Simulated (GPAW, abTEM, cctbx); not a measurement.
## MnSb: the scripts behind a bonding study

Short scripts, each with its output. The structure was built from the NiAs structure type, with a starting volume within about 10 % of a database entry's, and then relaxed; it need not be the stable form.

### 1. Build the all-electron density and subtract free atoms

```text
cell
1.0
     4.069130520    0.000000000    0.000000000
    -2.034565260    3.523970400    0.000000000
     0.000000000    0.000000000    5.524301520
Sb Mn
2 2
Direct
0.333333330 0.666666670 0.250000000
0.666666670 0.333333330 0.750000000
0.000000000 0.000000000 0.000000000
0.000000000 0.000000000 0.500000000
```

```python
import numpy as np
from ase.io import read
from ase.units import Bohr
from gpaw import GPAW, PW, FermiDirac
from gpaw.calculator import GPAW as OldGPAW
from gpaw.mpi import serial_comm, world
from scipy.special import erfc
from scipy.spatial import cKDTree

atoms = read("cell.vasp")
atoms.set_initial_magnetic_moments([0, 0, 4, 4])
atoms.calc = GPAW(mode=PW(450), xc="PBE", kpts={"size": (7, 7, 4), "gamma": True},
                 occupations=FermiDirac(0.1), maxiter=120, symmetry={"tolerance": 1e-5}, txt="scf.txt")
atoms.get_potential_energy()
rho = atoms.calc.get_all_electron_density(gridrefinement=2)
moments = atoms.get_magnetic_moments() if atoms.calc.get_number_of_spins() == 2 else np.zeros(len(atoms))
total = atoms.get_magnetic_moment() if moments.any() else 0.0
if world.rank == 0:
    free = OldGPAW(mode=PW(450), xc="PBE", txt=None, communicator=serial_comm)
    neutral = atoms.copy()
    neutral.set_initial_magnetic_moments(None)
    free.initialize(neutral)
    free.set_positions(neutral)
    drho = rho - free.get_all_electron_density(gridrefinement=2)
    # GPAW starts from confined atoms: exchange their smooth part for that of the datasets' free atoms
    h = np.stack(np.meshgrid(*[np.fft.fftfreq(n, 1 / n) for n in drho.shape], indexing="ij"), -1)
    gabs = np.linalg.norm(h @ atoms.cell.reciprocal(), axis=-1)
    tails = np.fft.fftn(free.get_pseudo_density(gridrefinement=2))
    g, form, v0 = np.linspace(0, gabs.max(), 1500), {}, 0
    for e in set(atoms.symbols):
        idx = atoms.symbols.search(e)
        d = free.setups[idx[0]].data
        r, w = d.rgd.r_g * Bohr, d.rgd.r_g**2 * d.rgd.dr_g
        j0 = np.sinc(2 * g[:, None] * r)
        smooth = sum(f * p**2 for f, p in zip(d.f_j, d.phit_jg)) + np.sqrt(4 * np.pi) * d.nct_g
        full = sum(f * p**2 for f, p in zip(d.f_j, d.phi_jg)) + np.sqrt(4 * np.pi) * d.nc_g
        phase = sum(np.exp(-2j * np.pi * h @ s) for s in atoms.get_scaled_positions()[idx])
        tails -= np.interp(gabs, g, j0 @ (smooth * w)) * phase * drho.size / atoms.get_volume()
        form[e] = j0 @ (full * w)
        v0 += 2 * np.pi / 3 * 14.3996 * (full * w * r**2).sum() * len(idx)  # V A^3
    tails *= 0.5 * erfc((gabs - 1.8) / 0.25)  # the tails differ at long wavelengths alone
    drho += np.fft.ifftn(tails).real  # crystal minus superposed spherical free atoms
    np.save("drho.npy", drho)
    dv = atoms.get_volume() / drho.size
    print("grid", drho.shape, " electrons %.3f" % (rho.sum() * dv), " moved by bonding %.3f e" % (abs(drho).sum() * dv / 2))
    pts = np.indices(drho.shape).reshape(3, -1).T / drho.shape @ atoms.cell
    shifts = (np.indices((3, 3, 3)).reshape(3, -1).T - 1) @ atoms.cell
    images = (atoms.positions[None] + shifts[:, None]).reshape(-1, 3)
    dist, idx = cKDTree(images).query(pts, k=4)
    out = drho.ravel()[dist[:, 0] > 0.5]
    print("deformation density beyond 0.5 A of the nuclei: max %.3f, min %.3f e/A^3" % (out.max(), out.min()))
    tie = dist < dist[:, :1] + 1e-4
    q = -np.bincount((idx % len(atoms))[tie], (drho.ravel()[:, None] / tie.sum(1, keepdims=True) * tie)[tie], len(atoms)) * dv
    print("atom        x       y       z   Voronoi charge  moment")
    for a, s, c, m in zip(atoms, atoms.get_scaled_positions(), q, moments):
        print("%-2s%-3d %7.4f %7.4f %7.4f %10.3f %10.2f" % (a.symbol, a.index + 1, *s, c, m))
    np.savez("free.npz", g=g, **form)
    print("mean inner potential of superposed free atoms %.3f V" % (v0 / atoms.get_volume()))
    print("total magnetic moment %.3f muB" % total)
```

```console
$ OMP_NUM_THREADS=1 mpirun -n 4 gpaw python run.py > gpaw.log
```

```text
grid (40, 40, 56)  electrons 152.000  moved by bonding 0.702 e
deformation density beyond 0.5 A of the nuclei: max 0.245, min -0.045 e/A^3
atom        x       y       z   Voronoi charge  moment
Sb1    0.3333  0.6667  0.2500      0.129      -0.11
Sb2    0.6667  0.3333  0.7500      0.129      -0.11
Mn3    0.0000  0.0000  0.0000     -0.129       3.03
Mn4    0.0000  0.0000  0.5000     -0.129       3.03
mean inner potential of superposed free atoms 21.921 V
total magnetic moment 6.128 muB
```

Time: 46 s on 4 cores of Arm Neoverse N1 (shared host), peak memory 0.89 GiB.

### 2. Fourier-transform the difference

```python
from cctbx import adptbx, crystal, miller, xray
from cctbx.eltbx import tiny_pse
import numpy as np

cs = crystal.symmetry(unit_cell=(4.0691, 4.0691, 5.5243, 90, 90, 120), space_group_symbol='Hall: -P 6c 2c')  # P6_3/mmc
atoms = [  # label, site, U (iso, or U11 U22 U33 U12 U13 U23 in A^2), occupancy
    ("Sb1", (1/3, 2/3, 0.25), 0.0000, 1),
    ("Mn1", (0, 0, 0), 0.0000, 1),
]
xs = xray.structure(crystal_symmetry=cs)
for label, site, u, occ in atoms:
    u = adptbx.u_cif_as_u_star(cs.unit_cell(), u) if isinstance(u, tuple) else u
    xs.add_scatterer(xray.scatterer(label, site=site, u=u, occupancy=occ))
xs.scattering_type_registry(table="wk1995")
drho = np.load("drho.npy")
T = np.array([[1, 0, 0], [0, 1, 0], [0, 0, 1]])  # conventional axes in terms of the primitive ones
dF = np.fft.ifftn(drho) * 79.21570  # electrons a conventional cell, indexed by primitive hkl
ms = miller.build_set(cs, anomalous_flag=False, d_min=0.9).sort("resolution")
iam = ms.structure_factors_from_scatterers(xs, algorithm="direct").f_calc()
p1 = xs.expand_to_p1()
z = np.array([tiny_pse.table(sc.scattering_type).atomic_number() for sc in p1.scatterers()])
x = np.array(p1.sites_frac())
free = np.load("free.npz")
print("static structure factors of the conventional cell: F in electrons, V (Mott-Bethe) in volts")
print("   h  k  l      d  |F| table  |F| free   |F| DFT   change   |V| free  |V| DFT  change %")
for h, d, table in list(zip(ms.indices(), ms.d_spacings().data(), iam.data()))[:16]:
    df = dF[tuple(np.rint(np.linalg.solve(T, h)).astype(int))]
    phase = np.exp(2j * np.pi * x @ h)
    f = sum(np.interp(1 / d, free["g"], free[sc.scattering_type]) * p for sc, p in zip(p1.scatterers(), phase))
    fz = (z * phase).sum()
    c = 14.3996 * d * d / (np.pi * cs.unit_cell().volume())
    v0, v1 = abs(fz - f) * c, abs(fz - f - df) * c
    print("%4d%3d%3d %7.4f %9.3f %9.3f %9.3f %8.3f %9.3f %8.3f %8s" % (h + (d, abs(table), abs(f), abs(f + df), abs(f + df) - abs(f), v0, v1, "%.1f" % (100 * (v1 / v0 - 1)) if v0 > 0.02 else "-")))
```

```console
$ python run.py
```

```text
static structure factors of the conventional cell: F in electrons, V (Mott-Bethe) in volts
   h  k  l      d  |F| table  |F| free   |F| DFT   change   |V| free  |V| DFT  change %
   1  0  0  3.5239     2.469     2.502     2.094   -0.407     1.079    0.786    -27.1
   1  0  1  2.9709    74.300    74.330    74.370    0.040     7.153    7.132     -0.3
   0  0  2  2.7622    44.883    45.038    44.962   -0.076     3.074    3.107      1.1
   1  0  2  2.1739    75.247    75.058    74.919   -0.139     7.094    7.132      0.5
   1  1  0  2.0346   111.668   111.478   111.402   -0.076     9.706    9.724      0.2
   2  0  0  1.7620     3.698     3.845     3.848    0.003     0.511    0.512      0.1
   2  0  1  1.6787    61.613    61.591    61.395   -0.196     4.360    4.392      0.7
   1  1  2  1.6381    39.112    39.211    39.187   -0.024     1.986    1.989      0.2
   1  0  3  1.6320    60.869    60.844    60.809   -0.035     4.237    4.242      0.1
   2  0  2  1.4855    63.110    63.004    63.128    0.124     4.851    4.836     -0.3
   0  0  4  1.3811    92.954    92.855    92.862    0.007     6.528    6.527     -0.0
   2  1  0  1.3319     4.522     4.546     4.446   -0.100     0.364    0.354     -2.8
   2  1  1  1.2948    54.320    54.288    54.349    0.061     3.303    3.297     -0.2
   1  0  4  1.2859     4.615     4.629     4.629    0.000     0.347    0.347      0.0
   2  0  3  1.2731    53.812    53.782    53.880    0.098     3.240    3.231     -0.3
   2  1  2  1.1997    55.275    55.254    55.300    0.046     3.810    3.806     -0.1
```

Time: 0.46 s on 1 core of Arm Neoverse N1 (shared host), peak memory 0.08 GiB.

### 3. Propagate a plane wave with and without the bonding term

```python
import abtem
import numpy as np
from ase.build import make_supercell
from ase.io import read

abtem.config.set({"dask.lazy": False, "fft": "fftw", "diagnostics.progress_bar": False})
M = [[0, -1, 0], [2, 1, 0], [0, 0, 1]]  # rows: x, y and beam direction in the primitive cell's axes
unit = make_supercell(read("cell.vasp"), M)
unit.set_cell(list(unit.cell.lengths()) + [90, 90, 90], scale_atoms=True)
unit.positions[:, 2] += 0.6905  # keeps atomic planes off the slice boundaries
unit.wrap()
slab = unit * (1, 1, 108)
print(slab.get_chemical_formula(), "| box %.2f x %.2f x %.2f A" % tuple(slab.cell.lengths()))

# change of the potential by bonding, from the DFT deformation density (Poisson's equation term by term)
drho = np.load("drho.npy")
prim = read("cell.vasp")
h = np.stack(np.meshgrid(*[np.fft.fftfreq(n, 1 / n) for n in drho.shape], indexing="ij"), -1).reshape(-1, 3).astype(int)
g2 = ((h @ prim.cell.reciprocal()) ** 2).sum(1)
keep = (g2 > 0) & (g2 < 2.5**2)
shape = (117, 202, 32)
vg = np.zeros(shape, complex)
hm = h[keep] @ np.array(M).T
move = np.exp(-2j * np.pi * hm[:, 2] * (0.6905 / unit.cell[2, 2] - 0.5 / shape[2]))  # the same shift, sampled at mid-points
vg[tuple(hm.T % np.array(shape)[:, None])] = -14.3996 / np.pi * (np.fft.fftn(drho).ravel() / drho.size)[keep] / g2[keep] * move
dV = np.fft.ifftn(vg).real * vg.size
dV = dV.reshape(117, 202, 4, 8).mean(3) * unit.cell[2, 2] / 4  # V A, projected in each slice
dV = np.tile(dV.transpose(2, 0, 1), (108, 1, 1))


def build(atoms):
    p = abtem.Potential(atoms, gpts=(117, 202), slice_thickness=[slab.cell[2, 2] / 432] * 432,
                        parametrization="lobato", projection="infinite", exit_planes=36).build()
    p.array[:] += BONDING * dV
    return p


def potentials():
    yield build(slab)  # atoms at rest


for label, BONDING in (("IAM", 0.0), ("DFT", 1.0)):
    print("=====", label)
    potential = build(slab)
    print("grid", potential.gpts, "slices", potential.num_slices)
    thickness = potential.exit_thicknesses
    wave = abtem.PlaneWave(energy=100000)
    dp = np.mean([wave.multislice(p).diffraction_patterns(max_angle="valid").array for p in potentials()], axis=0)
    hkl = [(0, 0, 0), (1, 0, 0), (1, 1, 0), (2, 0, 0), (2, 1, 0), (3, 0, 0), (2, 2, 0)]
    nx, ny = dp.shape[-2:]
    print("intensity of each beam, fraction of the incident wave")
    print("  t (A)" + "".join("%9s" % " ".join(map(str, h)) for h in hkl) + "  diffuse    total")
    grid = np.zeros((nx, ny), bool)
    grid[nx // 2 % 1::1, ny // 2 % 1::1] = True
    for t, a in list(zip(thickness, dp))[1:]:
        idx = [np.rint(np.array(M) @ np.linalg.solve([[1, 0, 0], [0, 1, 0], [0, 0, 1]], h)).astype(int) for h in hkl]
        print("%7.1f" % t + "".join("%9.5f" % a[nx // 2 + i[0] * 1, ny // 2 + i[1] * 1] for i in idx) + "%9.4f%9.4f" % (a[~grid].sum(), a.sum()))
```

```console
$ python run.py
```

```text
Mn432Sb432 | box 4.07 x 7.05 x 596.62 A
===== IAM
grid (117, 202) slices 432
intensity of each beam, fraction of the incident wave
  t (A)    0 0 0    1 0 0    1 1 0    2 0 0    2 1 0    3 0 0    2 2 0  diffuse    total
   49.7  0.42038  0.00525  0.04942  0.00221  0.00119  0.00717  0.00459   0.0000   0.9849
   99.4  0.59319  0.00274  0.01480  0.00379  0.00170  0.00373  0.00139   0.0000   0.9731
  149.2  0.46030  0.01417  0.02546  0.00019  0.00031  0.00592  0.00300   0.0000   0.9650
  198.9  0.60582  0.00269  0.00878  0.00083  0.00031  0.00105  0.00058   0.0000   0.9524
  248.6  0.47979  0.00652  0.01627  0.00114  0.00017  0.00525  0.00323   0.0000   0.9343
  298.3  0.46912  0.00049  0.01821  0.00254  0.00141  0.00230  0.00105   0.0000   0.9210
  348.0  0.42250  0.00435  0.02025  0.00078  0.00092  0.00440  0.00165   0.0000   0.9195
  397.7  0.51110  0.00035  0.01098  0.00024  0.00002  0.00130  0.00065   0.0000   0.9159
  447.5  0.41812  0.00060  0.02608  0.00036  0.00028  0.00376  0.00276   0.0000   0.9015
  497.2  0.55103  0.00196  0.00846  0.00090  0.00026  0.00279  0.00137   0.0000   0.8954
  546.9  0.37340  0.00351  0.03168  0.00005  0.00008  0.00419  0.00185   0.0000   0.8895
  596.6  0.54867  0.00248  0.00694  0.00083  0.00015  0.00163  0.00054   0.0000   0.8828
===== DFT
grid (117, 202) slices 432
intensity of each beam, fraction of the incident wave
  t (A)    0 0 0    1 0 0    1 1 0    2 0 0    2 1 0    3 0 0    2 2 0  diffuse    total
   49.7  0.41685  0.00484  0.05082  0.00169  0.00095  0.00750  0.00477   0.0000   0.9849
   99.4  0.60403  0.00268  0.01514  0.00301  0.00147  0.00355  0.00131   0.0000   0.9727
  149.2  0.47952  0.01181  0.02385  0.00073  0.00076  0.00526  0.00259   0.0000   0.9637
  198.9  0.61244  0.00071  0.01017  0.00056  0.00020  0.00116  0.00068   0.0000   0.9529
  248.6  0.47466  0.00278  0.01890  0.00059  0.00004  0.00578  0.00349   0.0000   0.9337
  298.3  0.49138  0.00040  0.01664  0.00152  0.00079  0.00206  0.00085   0.0000   0.9181
  348.0  0.42257  0.00380  0.01941  0.00076  0.00101  0.00415  0.00151   0.0000   0.9167
  397.7  0.50167  0.00099  0.01098  0.00003  0.00002  0.00158  0.00081   0.0000   0.9141
  447.5  0.40727  0.00052  0.02658  0.00024  0.00029  0.00380  0.00281   0.0000   0.8996
  497.2  0.55783  0.00149  0.00758  0.00053  0.00016  0.00270  0.00126   0.0000   0.8920
  546.9  0.38104  0.00288  0.03037  0.00009  0.00016  0.00400  0.00174   0.0000   0.8868
  596.6  0.55026  0.00056  0.00819  0.00061  0.00011  0.00167  0.00062   0.0000   0.8803
```

Time: 17 s.

### 4. Rock the beam across one reflection

```python
import abtem
import numpy as np
from ase.build import make_supercell
from ase.io import read

abtem.config.set({"dask.lazy": False, "fft": "fftw", "diagnostics.progress_bar": False})
M = [[0, -1, 0], [2, 1, 0], [0, 0, 1]]  # rows: x, y and beam direction in the primitive cell's axes
unit = make_supercell(read("cell.vasp"), M)
unit.set_cell(list(unit.cell.lengths()) + [90, 90, 90], scale_atoms=True)
unit.positions[:, 2] += 0.6905  # keeps atomic planes off the slice boundaries
unit.wrap()
slab = unit * (1, 1, 128)
print(slab.get_chemical_formula(), "| box %.2f x %.2f x %.2f A" % tuple(slab.cell.lengths()))

# change of the potential by bonding, from the DFT deformation density (Poisson's equation term by term)
drho = np.load("drho.npy")
prim = read("cell.vasp")
h = np.stack(np.meshgrid(*[np.fft.fftfreq(n, 1 / n) for n in drho.shape], indexing="ij"), -1).reshape(-1, 3).astype(int)
g2 = ((h @ prim.cell.reciprocal()) ** 2).sum(1)
keep = (g2 > 0) & (g2 < 2.5**2)
shape = (91, 157, 32)
vg = np.zeros(shape, complex)
hm = h[keep] @ np.array(M).T
move = np.exp(-2j * np.pi * hm[:, 2] * (0.6905 / unit.cell[2, 2] - 0.5 / shape[2]))  # the same shift, sampled at mid-points
vg[tuple(hm.T % np.array(shape)[:, None])] = -14.3996 / np.pi * (np.fft.fftn(drho).ravel() / drho.size)[keep] / g2[keep] * move
dV = np.fft.ifftn(vg).real * vg.size
dV = dV.reshape(91, 157, 4, 8).mean(3) * unit.cell[2, 2] / 4  # V A, projected in each slice
dV = np.tile(dV.transpose(2, 0, 1), (128, 1, 1))


def build(atoms):
    p = abtem.Potential(atoms, gpts=(91, 157), slice_thickness=[slab.cell[2, 2] / 512] * 512,
                        parametrization="lobato", projection="infinite", exit_planes=128).build()
    p.array[:] += BONDING * dV
    return p


def potentials():
    yield build(slab)  # atoms at rest


for label, BONDING in (("IAM", 0.0), ("DFT", 1.0)):
    print("=====", label)
    potential = build(slab)
    print("grid", potential.gpts, "slices", potential.num_slices)
    thickness = potential.exit_thicknesses
    h = np.array(M) @ np.linalg.solve(np.array([[1, 0, 0], [0, 1, 0], [0, 0, 1]]), [1, 1, 0])
    ix, iy = round(h[0]) * 1, round(h[1]) * 1
    gxy = h[:2] / unit.cell.lengths()[:2]
    along = gxy / np.hypot(*gxy)
    across = np.array([-along[1], along[0]])
    bragg = 500 * abtem.PlaneWave(energy=100000).wavelength * np.hypot(*gxy)
    print("Bragg angle %.3f mrad; beam tilted 55 mrad off the zone axis across the row" % bragg)
    print("dark-field intensity of 1 1 0 against tilt along the row, in Bragg angles")
    print("  t (A)" + "".join("%8.2f" % s for s in [0.2, 0.4, 0.6, 0.8, 1.0, 1.2, 1.4, 1.6, 1.8, 2.0, 2.2, 2.4, 2.6]))
    rows = []
    row = [(n * ix, n * iy) for n in range(-8, 9)]
    for s in [0.2, 0.4, 0.6, 0.8, 1.0, 1.2, 1.4, 1.6, 1.8, 2.0, 2.2, 2.4, 2.6]:
        tilt = -s * bragg * along + 55 * across
        dp = abtem.PlaneWave(energy=100000, tilt=tuple(tilt)).multislice(potential).diffraction_patterns(max_angle="valid").array
        rows.append(dp[:, dp.shape[1] // 2 + ix, dp.shape[2] // 2 + iy])
        if s == 1.0:
            cx, cy = dp.shape[1] // 2, dp.shape[2] // 2
            share = sum(dp[:, cx + i, cy + j] for i, j in row if abs(i) < cx and abs(j) < cy) / dp.sum(axis=(1, 2))
            total = dp.sum(axis=(1, 2))
    for t, a in list(zip(thickness, np.array(rows).T))[1:]:
        print("%7.1f" % t + "".join("%8.4f" % v for v in a))
    print("at the Bragg tilt, share in the row:", share[1:].round(3).tolist(), "total:", total[1:].round(3).tolist())
```

```console
$ python run.py
```

```text
Mn512Sb512 | box 4.07 x 7.05 x 707.11 A
===== IAM
grid (91, 157) slices 512
Bragg angle 9.096 mrad; beam tilted 55 mrad off the zone axis across the row
dark-field intensity of 1 1 0 against tilt along the row, in Bragg angles
  t (A)    0.20    0.40    0.60    0.80    1.00    1.20    1.40    1.60    1.80    2.00    2.20    2.40    2.60
  176.8  0.0844  0.1728  0.3528  0.5205  0.5820  0.5205  0.3519  0.1715  0.0835  0.0153  0.0127  0.0487  0.0540
  353.6  0.0651  0.2090  0.0308  0.1133  0.2333  0.1134  0.0301  0.2087  0.0655  0.0411  0.0389  0.0404  0.0288
  530.3  0.0564  0.0539  0.1229  0.1693  0.4042  0.1691  0.1237  0.0566  0.0546  0.0692  0.0707  0.0039  0.0135
  707.1  0.1373  0.0556  0.2793  0.3689  0.4645  0.3688  0.2777  0.0538  0.1352  0.0778  0.0881  0.0174  0.0339
at the Bragg tilt, share in the row: [0.671999990940094, 0.7630000114440918, 0.7009999752044678, 0.6710000038146973] total: [0.9959999918937683, 0.9909999966621399, 0.9819999933242798, 0.9769999980926514]
===== DFT
grid (91, 157) slices 512
Bragg angle 9.096 mrad; beam tilted 55 mrad off the zone axis across the row
dark-field intensity of 1 1 0 against tilt along the row, in Bragg angles
  t (A)    0.20    0.40    0.60    0.80    1.00    1.20    1.40    1.60    1.80    2.00    2.20    2.40    2.60
  176.8  0.0852  0.1746  0.3544  0.5225  0.5838  0.5224  0.3534  0.1733  0.0845  0.0153  0.0132  0.0501  0.0552
  353.6  0.0642  0.2117  0.0319  0.1141  0.2324  0.1143  0.0313  0.2117  0.0645  0.0419  0.0394  0.0427  0.0299
  530.3  0.0575  0.0532  0.1213  0.1680  0.4046  0.1678  0.1222  0.0556  0.0558  0.0702  0.0710  0.0044  0.0148
  707.1  0.1395  0.0568  0.2809  0.3759  0.4681  0.3759  0.2795  0.0551  0.1375  0.0790  0.0890  0.0171  0.0395
at the Bragg tilt, share in the row: [0.6729999780654907, 0.765999972820282, 0.703000009059906, 0.6759999990463257] total: [0.9959999918937683, 0.9909999966621399, 0.9829999804496765, 0.9779999852180481]
```

Time: 70 s.

[Outputs are excerpts: Python notices, other lines and further rows are left out; steps that failed or that the build refused (PBEsol, TPSS) are not shown.]

[Logs are printed without paths, hosts, clocks, repeated set-up lines and the standing remarks that a program may print on its own settings, such as how far it seeks lower states.]
